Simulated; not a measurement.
# Cd/SiC/Cd: the effect of an inserted layer

The clean Cd/SiC/Cd junction against two with a changed interface. Both electrodes are Cd hcp(0001); the barrier is SiC wurtzite(0001) (whole bilayers). In the first transport cell, after relaxation, the nearest pair of electrode and barrier is Cd–C at 2.26 Å, along the normal, at the lower face and Cd–Si at 3.14 Å, at a slant, at the upper one. Added layers are forced onto the same net, whatever their own spacing. All share a net of side 3.03 Å, which strains the lower electrode by +0.0 % and the barrier by -1.9 %, against typed lattice constants near PBE's. The first steps treat the bulk electrodes alone.

Program: an electronic-structure code. Level of theory: PBE DFT, plane waves, PAW files, in the first sound run; inputs show where later runs differ. Results are calculated unless marked as measured.

## Step 1: The structure

Symmetry: P6_3/mmc, No. 194, hexagonal system. Conventional cell: a = 3.030 Å, b = 3.030 Å, c = 5.700 Å, α = 90.00°, β = 90.00°, γ = 120.00°. Nearest to Cd lie 12 Cd at 3.03 to 3.34 Å.

## Step 2: The strained electrode

The electrode is held to the junction's net and relaxed along the normal; its spacing is used for the ideal lead layers.

input.yaml reads:

```yaml
crystal:
  lattice:
    - [3.03, 0.0, 0.0]
    - [-1.515, 2.6240569735, 0.0]
    - [0.0, 0.0, 5.7]
  atoms:
    - { symbol: Cd, position: [0.0, 0.0, 0.0] }
    - { symbol: Cd, position: [0.3333333333, 0.6666666667, 0.5] }
kpoints:
  mp_grid: { grid: [12, 12, 6] }
scf:
  occupations: { method: fermi_dirac, width: 0.1 }
  max_iter: 150
hamiltonian:
  xc: pbe
relax:
  f_tol: 0.01
  max_steps: 40
  cell: { fix: [a, b, angles] }
```

On the command line:

```sh
> dft run input.yaml --threads 4 --pin off --max-ram 10240MiB --backend cpu --events-out ev --progress --plain --runs-dir out
```

Numbers of over 12 decimals in the logs are rounded to 6 here.

Output:

```text
Engine: dft, x86_64-unknown-linux-gnu
Pseudopotentials: kind: paw
Pseudopotential: Cd, paw, valence charge 20, recommended cutoff 420 eV (normal), Cd.paw
Functional definition: PBE
  parameter kappa = 0.804
  parameter beta = 0.066725
  exchange = pbe_x(kappa = kappa, mu = beta*pi^2/3)
  correlation = pbe_c(beta = beta)
Crystal: 2 atoms, lattice volume = 45.320 Å³
Basis set: ecut = 420 eV, 871 PW (Γ), exchange–correlation on 48×48×80 points (8 copies of the dense FFT grid, shifted against one another)
Bands: 24, of which v1, the nominal top of the filled ones, is band 20 counted from 1 (19 counted from 0)
Symmetry: 24 space group operations
Space group: P63/mmc (ITA 194), of the structure as read, at distance tolerance 3.6e-5 Å
k-points: 76 of 864
Non-local potential: Cd, projectors of the file, l = 0: 3, l = 1: 2, l = 2: 2, l = 3: 1
PAW form: soft (Blöchl's): semilocal exchange-correlation on the pseudo side does not see the compensation charge
PAW one-centre angular grid: Cd, 590 points (default); XC on 64 Gauss nodes
Initial density: superposition of atomic densities (neutral atoms: chi_scale 0, normalization atom), corrected by the library's trained network
Initial wavefunctions: pseudopotential atomic-orbital guess
Functional: x = pbe(κ = 0.804, μ = 0.219515), c = pbe(β = 0.066725)
SCF iter   1: F=—  HF=-16508.912559 eV  |F-HF|=—  |Δ(HF+E_count)|=         —  Δρ=7.33e-4  dr2=2.25e-4  ethr=1.77e-3  ⟨swp⟩=5.5  Hψ=6955  notcnv=0
preconditioner: auto → Kerker (q_TF=auto, 2.672 Å⁻¹)  [metal: Δε(μ)=0.084 eV  Ē_g=12.992 eV  σ=0.100 eV  W_gap=0.21  n_scr=22 (ndim 8)  ℏωp=27.0 eV  f_vac=0.000  D(μ)=0.64/eV (n_scr^D=2)]
SCF iter   2: F=—  HF=-16508.913097 eV  |F-HF|=—  |Δ(HF+E_count)|=   5.39e-4  Δρ=4.78e-4  dr2=1.06e-4  ethr=5.63e-7  ⟨swp⟩=2.9  Hψ=4076  notcnv=0
SCF iter   3: F=—  HF=-16508.913126 eV  |F-HF|=—  |Δ(HF+E_count)|=   2.89e-5  Δρ=7.90e-5  dr2=3.39e-6  ethr=2.65e-7  ⟨swp⟩=2.8  Hψ=2753  notcnv=0
SCF iter   4: F=—  HF=-16508.913130 eV  |F-HF|=—  |Δ(HF+E_count)|=   3.62e-6  Δρ=5.57e-5  dr2=7.48e-7  ethr=8.46e-9  ⟨swp⟩=2.0  Hψ=2838  notcnv=0
iter 5 did not close the SCF: its close was put off for the readings that it lacked (scf_convergence_deferred on its scf_iter line)
SCF iter   5: F=-16508.913130 eV  HF=-16508.913130 eV  |F-HF|=5.48e-8  |Δ(HF+E_count)|=   1.24e-7  Δρ=1.57e-5  dr2=5.27e-8  ethr=1.87e-9  ⟨swp⟩=2.1  Hψ=2858  notcnv=0
SCF iter   6: F=-16508.913130 eV  HF=-16508.913130 eV  |F-HF|=1.00e-9  |Δ(HF+E_count)|=   6.99e-8  Δρ=2.89e-6  dr2=2.79e-9  ethr=1.32e-10  ⟨swp⟩=2.0  Hψ=5701  notcnv=0
SCF 1 converged in 6 iterations: F = -16508.913130 eV  dr2 = 2.79e-9
  greatest PAW one-centre occupation: 1.000 electrons in one spin orbital (limit 2), on the Cd atom at site 1 (counted from 0), in its partial waves of l = 0
relax step   1: F+E_penalty+E_count = -16508.91312985 eV  Δ(F+E_penalty+E_count) = +0.000e0 eV  max|allowed force component| = 7.401e-17 eV/Å  Δτ_max = 0.0000 Å  P = +0.426 GPa  Ω = 45.320 Å³  fix = [a, b, alpha, beta, gamma]  reactions: a -0.209, b -0.209 GPa  (6 SCF iters, dr2 threshold 1.00e-7 eV, accepted)
Crystal: 2 atoms, lattice volume = 46.137 Å³
Basis set: ecut = 420 eV, 883 PW (Γ), exchange–correlation on 48×48×80 points (8 copies of the dense FFT grid, shifted against one another)
Initial density: handed on by an earlier stage of this run
Initial wavefunctions: those handed on with the density
iter 1 solved again at ethr=5.31e-7 eV; its pass at ethr=3.10e-3 eV (dr2=2.12e-4 eV) is discarded
SCF iter   1: F=—  HF=-16508.919045 eV  |F-HF|=—  |Δ(HF+E_count)|=         —  Δρ=6.23e-4  dr2=2.33e-4  ethr=5.31e-7  ⟨swp⟩=2.0  Hψ=10056  notcnv=0
preconditioner: auto → Kerker (q_TF=auto, 2.664 Å⁻¹)  [metal: Δε(μ)=0.079 eV  Ē_g=12.922 eV  σ=0.100 eV  W_gap=0.19  n_scr=22 (ndim 8)  ℏωp=26.8 eV  f_vac=0.000  D(μ)=0.57/eV (n_scr^D=2)]
SCF iter   2: F=—  HF=-16508.919006 eV  |F-HF|=—  |Δ(HF+E_count)|=   3.94e-5  Δρ=3.27e-4  dr2=7.92e-5  ethr=5.31e-7  ⟨swp⟩=2.2  Hψ=2598  notcnv=0
SCF iter   3: F=—  HF=-16508.918995 eV  |F-HF|=—  |Δ(HF+E_count)|=   1.06e-5  Δρ=1.29e-4  dr2=1.27e-5  ethr=1.98e-7  ⟨swp⟩=1.8  Hψ=2539  notcnv=0
SCF iter   4: F=—  HF=-16508.918994 eV  |F-HF|=—  |Δ(HF+E_count)|=   1.28e-6  Δρ=3.14e-5  dr2=4.55e-7  ethr=3.18e-8  ⟨swp⟩=2.0  Hψ=2713  notcnv=0
SCF iter   5: F=-16508.918994 eV  HF=-16508.918994 eV  |F-HF|=2.36e-10  |Δ(HF+E_count)|=   5.31e-8  Δρ=7.75e-6  dr2=1.99e-8  ethr=5.00e-10  ⟨swp⟩=4.0  Hψ=5906  notcnv=0
SCF 2 converged in 5 iterations: F = -16508.918994 eV  dr2 = 1.99e-8
relax step   2: F+E_penalty+E_count = -16508.91899402 eV  Δ(F+E_penalty+E_count) = -5.864e-3 eV  max|allowed force component| = 2.776e-17 eV/Å  Δτ_max = 0.0000 Å  P = -0.242 GPa  Ω = 46.137 Å³  energy of the carried Pulay correction = -3.089e-4 eV  fix = [a, b, alpha, beta, gamma]  reactions: a -0.733, b -0.733 GPa  (5 SCF iters, dr2 threshold 2.00e-7 eV, accepted)
Crystal: 2 atoms, lattice volume = 46.771 Å³
Basis set: ecut = 420 eV, 919 PW (Γ), exchange–correlation on 48×48×80 points (8 copies of the dense FFT grid, shifted against one another)
iter 1 solved again at ethr=3.30e-7 eV; its pass at ethr=3.10e-3 eV (dr2=1.32e-4 eV) is discarded
SCF iter   1: F=—  HF=-16508.920344 eV  |F-HF|=—  |Δ(HF+E_count)|=         —  Δρ=4.50e-4  dr2=1.25e-4  ethr=3.30e-7  ⟨swp⟩=2.6  Hψ=9800  notcnv=0
preconditioner: auto → Kerker (q_TF=auto, 2.658 Å⁻¹)  [metal: Δε(μ)=0.058 eV  Ē_g=12.863 eV  σ=0.100 eV  W_gap=0.14  n_scr=22 (ndim 8)  ℏωp=26.6 eV  f_vac=0.000  D(μ)=0.52/eV (n_scr^D=2)]
SCF iter   2: F=—  HF=-16508.920314 eV  |F-HF|=—  |Δ(HF+E_count)|=   3.01e-5  Δρ=2.37e-4  dr2=4.36e-5  ethr=3.13e-7  ⟨swp⟩=2.0  Hψ=2602  notcnv=0
SCF iter   3: F=—  HF=-16508.920307 eV  |F-HF|=—  |Δ(HF+E_count)|=   7.12e-6  Δρ=9.35e-5  dr2=6.99e-6  ethr=1.09e-7  ⟨swp⟩=1.8  Hψ=2494  notcnv=0
SCF iter   4: F=—  HF=-16508.920306 eV  |F-HF|=—  |Δ(HF+E_count)|=   7.38e-7  Δρ=2.19e-5  dr2=2.28e-7  ethr=1.75e-8  ⟨swp⟩=2.0  Hψ=2712  notcnv=0
SCF iter   5: F=-16508.920306 eV  HF=-16508.920306 eV  |F-HF|=4.66e-10  |Δ(HF+E_count)|=   1.99e-8  Δρ=5.55e-6  dr2=1.05e-8  ethr=5.00e-10  ⟨swp⟩=3.9  Hψ=5629  notcnv=0
SCF 3 converged in 5 iterations: F = -16508.920306 eV  dr2 = 1.05e-8
relax step   3: F+E_penalty+E_count = -16508.92030590 eV  Δ(F+E_penalty+E_count) = -1.312e-3 eV  max|allowed force component| = 7.401e-17 eV/Å  Δτ_max = 0.0000 Å  P = -0.694 GPa  Ω = 46.771 Å³  energy of the carried Pulay correction = -5.428e-4 eV  fix = [a, b, alpha, beta, gamma]  reactions: a -1.062, b -1.062 GPa  (5 SCF iters, dr2 threshold 2.00e-7 eV, accepted)
Initial wavefunctions: pseudopotential atomic-orbital guess (no wavefunctions were taken with the density)
iter 1 solved again at ethr=4.37e-9 eV; its pass at ethr=3.10e-3 eV (dr2=1.75e-6 eV) is discarded
SCF iter   1: F=—  HF=-16508.920816 eV  |F-HF|=—  |Δ(HF+E_count)|=         —  Δρ=9.25e-5  dr2=6.81e-7  ethr=4.37e-9  ⟨swp⟩=3.5  Hψ=11959  notcnv=0
preconditioner: auto → Kerker (q_TF=auto, 2.658 Å⁻¹)  [metal: Δε(μ)=0.056 eV  Ē_g=12.856 eV  σ=0.100 eV  W_gap=0.14  n_scr=22 (ndim 8)  ℏωp=26.6 eV  f_vac=0.000  D(μ)=0.52/eV (n_scr^D=2)]
SCF iter   2: F=—  HF=-16508.920809 eV  |F-HF|=—  |Δ(HF+E_count)|=   7.14e-6  Δρ=4.61e-5  dr2=1.84e-7  ethr=1.70e-9  ⟨swp⟩=3.0  Hψ=4053  notcnv=0
SCF iter   3: F=—  HF=-16508.920809 eV  |F-HF|=—  |Δ(HF+E_count)|=   1.90e-7  Δρ=1.06e-5  dr2=1.32e-8  ethr=4.60e-10  ⟨swp⟩=2.8  Hψ=3159  notcnv=0
SCF iter   4: F=—  HF=-16508.920809 eV  |F-HF|=—  |Δ(HF+E_count)|=   8.07e-9  Δρ=1.08e-6  dr2=5.06e-10  ethr=3.29e-11  ⟨swp⟩=2.0  Hψ=2687  notcnv=0
SCF iter   5: F=—  HF=-16508.920809 eV  |F-HF|=—  |Δ(HF+E_count)|=  1.24e-10  Δρ=2.72e-7  dr2=5.70e-11  ethr=1.27e-12  ⟨swp⟩=2.6  Hψ=3219  notcnv=0
SCF iter   6: F=-16508.920809 eV  HF=-16508.920809 eV  |F-HF|=3.64e-12  |Δ(HF+E_count)|=  1.09e-11  Δρ=5.87e-8  dr2=1.64e-12  ethr=1.00e-12  ⟨swp⟩=5.0  Hψ=6622  notcnv=0
SCF 4 converged in 6 iterations: F = -16508.920809 eV  dr2 = 1.64e-12
relax step   4: F+E_penalty+E_count = -16508.92080904 eV  Δ(F+E_penalty+E_count) = -5.031e-4 eV  max|allowed force component| = 8.789e-17 eV/Å  Δτ_max = 0.0000 Å  P = -0.700 GPa  Ω = 46.771 Å³  fix = [a, b, alpha, beta, gamma]  reactions: a -1.066, b -1.066 GPa  stress off target by 3.04e-2 GPa on what of the cell is left free  SCF on the basis re-selected at this cell (its energy is not comparable with the rows above)  (6 SCF iters)
basis re-selected at this cell: Δ(F+E_penalty+E_count) = -5.031e-4 eV, ΔP = -0.006 GPa vs the last step (what re-selecting the basis moved, of the pressure what is left beyond the Pulay correction that the steps carried, after the strain that the cell walked since its last selection, with what the two solves' SCF thresholds leave and, on support functions, any second-order correction that the steps lacked; it is no m [...]
SCF converged after 6 iterations
Free energy (F): -16508.920809 eV
Harris-Foulkes:  -16508.920809 eV  (|F-HF|=3.64e-12)
Internal energy: -16508.903364 eV  (E = F + TS)
E sigma→0 (E₀):  -16508.912086 eV
Entropy (-TS):   -0.017446 eV (-8.723 meV/atom)
Fermi energy:    13.286456 eV
--- Per-component energies (eV) ---
  E_band       = -841.371437
  E_kinetic    = 1008.851299
  E_local      = -6157.772169  (includes V_loc(G=0)·N_el)
  E_nonlocal   = 64.160056
  E_hartree    = 2881.984071
  E_xc         = -353.812894
  E_vxc        = -443.727872  (∫ρ·V_xc dr)
  E_paw        = -8164.226523  (= ΣΔE_a)
  E_vpaw       = -1076.850863  (= ΣTr[D̂ρ^β])
  E_aug_tail   = 0.000025  (compensation charges beyond the density's cutoff)
  E_ewald      = -5788.087226
  E_smearing   = -0.017446  (= −TS)
  E_closure    = 0.000000  (closes the sum)
  Σ components = -16508.920809   (vs F -16508.920809, Δ=0.00e0)
--- Forces (eV/Å), atoms counted from 1 ---
  atom   1  Cd     0.00000000     0.00000000     0.00000000
  atom   2  Cd     0.00000000    -0.00000000     0.00000000
  max |Σ_I F_I| component: 3.70e-17 eV/Å
--- Stress (GPa, compression-positive) ---
       -1.065628      -0.000000       0.000000
       -0.000000      -1.065628       0.000000
        0.000000       0.000000       0.030363
  P = ⅓ Tr σ = -0.7003 GPa (-7.003 kbar)
--- Relaxed structure (3 steps of the walk, 3 accepted, 1 SCFs on fresh bases) ---
  F+E_penalty+E_count = -16508.92080904 eV   max|allowed force component| = 8.789e-17 eV/Å   (the final SCF, on the basis selected at the relaxed cell)
  cell:  # Å, volume = 46.7708 Å³
    - [3.030000, 0, 0.0]
    - [-1.515000, 2.624057, 0.0]
    - [0.0, 0.0, 5.882461]
  atoms:
    - { symbol: Cd, position: [9.251858539620026e-18, -5.0885221963063406e-17, 0.0] }
    - { symbol: Cd, position: [0.333333, 0.666667, 0.5] }
```

The job ended after 12 s (4 threads of Intel Xeon at 2.50GHz (Skylake/Cascade Lake), shared host; peak memory 0.4 GiB).

Relaxation path:

| step | energy less that of the first step (eV) | largest force component (eV/Å) | pressure (GPa) | volume (Å³) |
| --- | --- | --- | --- | --- |
| 1 | 0.0000 | 0.0000 | 0.43 | 45.32 |
| 2 | -0.0059 | 0.0000 | -0.24 | 46.14 |
| 3 | -0.0072 | 0.0000 | -0.69 | 46.77 |
| 4* | -0.0077 | 0.0000 | -0.70 | 46.77 |

Relaxation steps marked * repeat the geometry before them on a plane-wave basis chosen anew for their cell, so energy and pressure can jump there.

Forces are held to the 24 operations that the run works with; a distortion that breaks them can't arise in this run.

| conventional cell, symmetrised | before | after | change |
| --- | --- | --- | --- |
| a (Å) | 3.030 | 3.030 | +0.0 % |
| b (Å) | 3.030 | 3.030 | +0.0 % |
| c (Å) | 5.700 | 5.882 | +3.2 % |
| volume (Å³/atom) | 22.66 | 23.39 | +3.2 % |

The relaxed structure:

```xyz
2
Lattice="3.0300 0.0000 0.0000 -1.5150 2.6241 0.0000 0.0000 0.0000 5.8825" Properties=species:S:1:pos:R:3 pbc="T T T"
Cd    0.0000    0.0000    0.0000
Cd    0.0000    1.7494    2.9412
```

This step gave:

```
free energy  : -16508.9208 eV
Fermi energy : 13.29 eV
pressure     : -0.7003 GPa
```

[end of part 1 of 7]

[Logs are printed without paths, hosts, clocks, repeated set-up lines and the standing remarks that a program may print on its own settings, such as how far it seeks lower states.]

[Hosts, paths, dates, database ids (printed as entryN), source tags and the programs' standing remarks are cut or masked in the printed files.]
